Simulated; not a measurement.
# Squeezing and shearing random wurtzite alloy of AlN and GaN (72 atoms), part 3 of 3

How stiff is random wurtzite alloy of AlN and GaN (72 atoms), and how do its levels respond to strain?

Kohn-Sham DFT, PBE, PAW (set soft_1), plane waves.

The cell: 18 Ga, 36 N and 18 Al. Sampling is at Γ alone.

So far. Step 10 (Stretched by 1 % along x): The relaxation converged after 3 steps, 0.0118 eV below its start, with a largest force component of 0.016 eV/Å. Step 10 (Stretched by 1 % along x): Stretched by 1 % along x: the energy stands 0.0857 eV above that of the reference, at a pressure of -1.83 GPa.

### 11. Compressed by 1 % along x

The relaxed cell is strained along x alone, which gives the stiffness along x and its coupling to y and z.

The input, input.yaml:

```yaml
crystal:
  lattice:
    - [9.44729, 5.0e-05, 5.0e-05]
    - [-4.7236, 8.26311, -4.0e-05]
    - [5.0e-05, -2.0e-05, 10.22635]
  atoms:
    [... the 72 atom lines of step 4 ...]
kpoints:
  mp_grid: { grid: [1, 1, 1] }
hamiltonian:
  xc: pbe
  pseudopotentials: { kind: paw, paw: { folder: soft_1 } }
scf:
  occupations: { method: fixed }
output:
  forces: true
  eigenvalues: true
  stress: true
relax:
  f_tol: 0.05
  max_steps: 70
```

The run is started by

```
dft run input.yaml --threads 4 --pin off --max-ram 8192MiB --backend cpu --events-out ev --progress --plain --runs-dir out
```

Numbers of over 12 decimals in the logs are rounded to 6 here.

Log:

```text
[...]
Crystal: 72 atoms, lattice volume = 798.312 Å³
Basis set: ecut = 420 eV, 15583 PW (Γ), exchange–correlation on 128×128×144 points (8 copies of the dense FFT grid, shifted against one another)
Bands: 306, of which v1, the nominal top of the filled ones, is band 234 counted from 1 (233 counted from 0)
Symmetry: 1 space group operations
[...]
k-points: 1
[...]
SCF iter   1: F=—  HF=-91692.903292 eV  |F-HF|=—  |Δ(HF+E_count)|=         —  Δρ=1.27e-1  dr2=1.30e2  ethr=3.10e-3  ⟨swp⟩=4.0  Hψ=934  notcnv=0  defer=69
[...]
SCF iter   8: F=—  HF=-91654.446279 eV  |F-HF|=—  |Δ(HF+E_count)|=   1.02e-4  Δρ=9.39e-5  dr2=7.68e-5  ethr=6.43e-8  ⟨swp⟩=2.0  Hψ=472  notcnv=0  defer=70
SCF iter   9: F=-91654.446295 eV  HF=-91654.446293 eV  |F-HF|=1.36e-6  |Δ(HF+E_count)|=   1.40e-5  Δρ=2.25e-5  dr2=3.93e-6  ethr=1.34e-8  ⟨swp⟩=14.0  Hψ=1893  notcnv=0
SCF 1 converged in 9 iterations: F = -91654.446295 eV  dr2 = 3.93e-6
[...]
relax step   1: F+E_penalty+E_count = -91654.44629462 eV  Δ(F+E_penalty+E_count) = +0.000e0 eV  max|allowed force component| = 1.004e-1 eV/Å  Δτ_max = 0.0000 Å  (9 SCF iters, dr2 threshold 6.25e-5 eV, accepted)
[...]
relax step   2: F+E_penalty+E_count = -91654.45380617 eV  Δ(F+E_penalty+E_count) = -7.512e-3 eV  max|allowed force component| = 6.578e-2 eV/Å  Δτ_max = 0.0032 Å  (6 SCF iters, accepted)
[...]
relax step   3: F+E_penalty+E_count = -91654.46043327 eV  Δ(F+E_penalty+E_count) = -6.627e-3 eV  max|allowed force component| = 4.057e-3 eV/Å  Δτ_max = 0.0035 Å  (6 SCF iters, accepted)
SCF converged after 6 iterations
Free energy (F): -91654.460433 eV
[...]
Internal energy: -91654.460433 eV  (E = F + TS)
E sigma→0 (E₀):  -91654.460433 eV
Fermi energy:    8.370532 eV
[...]
Σ components = -91654.460433   (vs F -91654.460433, Δ=0.00e0)
--- Forces (eV/Å), atoms counted from 1 ---
  atom   1  Ga     0.00000923    -0.00103448     0.00306715
  atom   2  N     -0.00017049     0.00002034     0.00106943
  atom   3  Al     0.00036279     0.00179016    -0.00009563
  atom   4  N     -0.00036629    -0.00024596     0.00057459
[...]
atom  72  N      0.00072417    -0.00075086     0.00187859
  max |Σ_I F_I| component: 2.72e-4 eV/Å
--- Stress (GPa, compression-positive) ---
        3.592453       0.000255       0.000040
        0.000255       1.217123       0.007853
        0.000039       0.007835       0.914709
  P = ⅓ Tr σ = 1.9081 GPa (19.081 kbar)
--- Band table (eV) ---
[...]
--- Relaxed structure (3 steps of the walk, 3 accepted, 0 SCFs on fresh bases) ---
  F+E_penalty+E_count = -91654.46043327 eV   max|allowed force component| = 4.057e-3 eV/Å
  atoms:
    - { symbol: Ga, position: [0.00267782, 0.002961, 0.000171404] }
    - { symbol: N, position: [0.114347, 0.228550, 0.061087] }
    - { symbol: Al, position: [0.113395, 0.224364, 0.247880] }
    - { symbol: N, position: [0.00690885, 0.00510977, 0.305194] }
[...]
- { symbol: N, position: [0.663501, 0.661688, 0.806580] }
```

Wall time 26 s (4 threads of Arm Neoverse V1, shared host); peak memory 1.1 GiB; 96 s of CPU time.

The relaxation converged after 3 steps, 0.0141 eV below its start, with a largest force component of 0.0041 eV/Å.

Compressed by 1 % along x: the energy stands 0.0896 eV above that of the reference, at a pressure of 1.91 GPa.

### 12. Sheared by 2 % in xy

A shear of the relaxed cell gives the modulus that volume changes can't reach.

input.yaml, as its differences from that of step 11:

```diff
@@ -2,4 +2,4 @@
   lattice:
-    - [9.44729, 5.0e-05, 5.0e-05]
-    - [-4.7236, 8.26311, -4.0e-05]
+    - [9.54272, 0.09548, 5.0e-05]
+    - [-4.68868, 8.2154, -4.0e-05]
     - [5.0e-05, -2.0e-05, 10.22635]
```

Log:

```text
[...]
Crystal: 72 atoms, lattice volume = 806.296 Å³
Basis set: ecut = 420 eV, 15773 PW (Γ), exchange–correlation on 128×128×144 points (8 copies of the dense FFT grid, shifted against one another)
Bands: 306, of which v1, the nominal top of the filled ones, is band 234 counted from 1 (233 counted from 0)
Symmetry: 1 space group operations
[...]
k-points: 1
[...]
SCF iter   1: F=—  HF=-91692.264932 eV  |F-HF|=—  |Δ(HF+E_count)|=         —  Δρ=1.26e-1  dr2=1.28e2  ethr=3.10e-3  ⟨swp⟩=4.0  Hψ=934  notcnv=0  defer=68
[...]
SCF iter   7: F=—  HF=-91654.397957 eV  |F-HF|=—  |Δ(HF+E_count)|=   8.47e-5  Δρ=2.27e-4  dr2=4.75e-4  ethr=7.08e-7  ⟨swp⟩=2.0  Hψ=474  notcnv=0  defer=70
SCF iter   8: F=-91654.397962 eV  HF=-91654.397943 eV  |F-HF|=1.98e-5  |Δ(HF+E_count)|=   1.47e-5  Δρ=7.16e-5  dr2=4.28e-5  ethr=1.34e-8  ⟨swp⟩=14.0  Hψ=2130  notcnv=0
SCF 1 converged in 8 iterations: F = -91654.397962 eV  dr2 = 4.28e-5
[...]
relax step   1: F+E_penalty+E_count = -91654.39796235 eV  Δ(F+E_penalty+E_count) = +0.000e0 eV  max|allowed force component| = 1.929e-1 eV/Å  Δτ_max = 0.0000 Å  (8 SCF iters, dr2 threshold 6.25e-5 eV, accepted)
[...]
relax step   2: F+E_penalty+E_count = -91654.41929601 eV  Δ(F+E_penalty+E_count) = -2.133e-2 eV  max|allowed force component| = 1.251e-1 eV/Å  Δτ_max = 0.0072 Å  (6 SCF iters, accepted)
[...]
relax step   3: F+E_penalty+E_count = -91654.43690172 eV  Δ(F+E_penalty+E_count) = -1.761e-2 eV  max|allowed force component| = 1.716e-2 eV/Å  Δτ_max = 0.0059 Å  (7 SCF iters, accepted)
SCF converged after 7 iterations
Free energy (F): -91654.436902 eV
[...]
Internal energy: -91654.436902 eV  (E = F + TS)
E sigma→0 (E₀):  -91654.436902 eV
Fermi energy:    8.244108 eV
[...]
Σ components = -91654.436902   (vs F -91654.436902, Δ=0.00e0)
--- Forces (eV/Å), atoms counted from 1 ---
  atom   1  Ga    -0.00159731     0.00119957     0.00048483
  atom   2  N      0.00245704     0.00109712    -0.00089465
  atom   3  Al    -0.01406480    -0.00290004     0.00210036
  atom   4  N      0.00480311    -0.00133902    -0.00010159
[...]
atom  72  N      0.00258928    -0.00125417     0.00082123
  max |Σ_I F_I| component: 8.75e-5 eV/Å
--- Stress (GPa, compression-positive) ---
       -0.047793      -2.307072      -0.010632
       -2.307074       0.061138       0.000127
       -0.010631       0.000108      -0.017607
  P = ⅓ Tr σ = -0.0014 GPa (-0.014 kbar)
--- Band table (eV) ---
[...]
--- Relaxed structure (3 steps of the walk, 3 accepted, 0 SCFs on fresh bases) ---
  F+E_penalty+E_count = -91654.43690172 eV   max|allowed force component| = 1.716e-2 eV/Å
  atoms:
    - { symbol: Ga, position: [0.00223287, 0.00270284, 0.000444244] }
    - { symbol: N, position: [0.115897, 0.229181, 0.060850] }
    - { symbol: Al, position: [0.114093, 0.224636, 0.248031] }
    - { symbol: N, position: [0.00575558, 0.00464568, 0.305085] }
[...]
- { symbol: N, position: [0.661948, 0.661111, 0.806398] }
```

The job ended after 27 s (4 threads; peak memory 1.1 GiB; 1.7 min of CPU time).

The relaxation converged after 3 steps, 0.0389 eV below its start, with a largest force component of 0.017 eV/Å.

Sheared by 2 % in xy: the energy stands 0.113 eV above that of the reference, at a pressure of -0.00142 GPa.

### 13. Pressure against volume

Atoms are relaxed at each volume, in the scaled cell.

| volume change (%) | volume (Å³/atom) | energy change (meV/atom) | pressure (GPa) | largest move on relaxing (Å) | bonds | gap (eV) |
| --- | --- | --- | --- | --- | --- | --- |
| -10 | 10.080 | 76.79 | 24.06 | 0.01 | 144 | 3.52 |
| -6 | 10.528 | 25.70 | 12.94 | 0.00 | 144 | 3.19 |
| -3 | 10.864 | 6.09 | 5.97 | 0.00 | 144 | 2.96 |
| +0 | 11.200 | 0.00 | 0.00 | - | 144 | 2.73 |
| +3 | 11.536 | 5.55 | -5.13 | 0.00 | 144 | 2.51 |
| +6 | 11.872 | 21.00 | -9.50 | 0.00 | 144 | 2.30 |

### 14. Uniaxial strain and shear

Stress (GPa, compression positive) less that of the relaxed cell, atoms relaxed:

| strain | xx | yy | zz | xy | energy change (meV/atom) |
| --- | --- | --- | --- | --- | --- |
| stretched by 1 % along x | -3.441 | -1.166 | -0.869 | -0.001 | 1.19 |
| compressed by 1 % along x | 3.595 | 1.222 | 0.914 | 0.000 | 1.24 |
| sheared by 2 % in xy | -0.045 | 0.066 | -0.018 | -2.307 | 1.57 |

### 15. Outcome

The bulk modulus, from the slope of pressure against ln V over the three points nearest the relaxed volume, is 185 GPa; a quadratic over all points gives a pressure derivative of about 4.4. The gap goes from 3.52 eV at the smallest volume to 2.30 eV at the largest, -7.5 eV per unit of ln V by a straight line, on the run's k-points. In the Cartesian axes of the cell, finite differences give C11 = 352, C12 = 119, C13 = 89.2 and C66 = 115 GPa (the shear of 2 % is the engineering strain, εxy = 0.01).

Caveats: Strains are finite and relaxations stop at the force tolerance of the input, which can leave moduli too stiff; they are those of a static cell at zero temperature. Volumes are changed with the cell's shape held, so in an anisotropic solid the modulus lies over the one under free hydrostatic load. The program notes that the SCF threshold of the relaxations is loose for the stress. The host structure and its lattice constant were typed by rule, without a check against the phase diagram.

The DFT runs together took 4.1 min of wall time.

[Logs are printed without paths, hosts, clocks, repeated set-up lines and the standing remarks that a program may print on its own settings, such as how far it seeks lower states.]

[Hosts, paths, dates, database ids (printed as entryN), source tags and the programs' standing remarks are cut or masked in the printed files.]
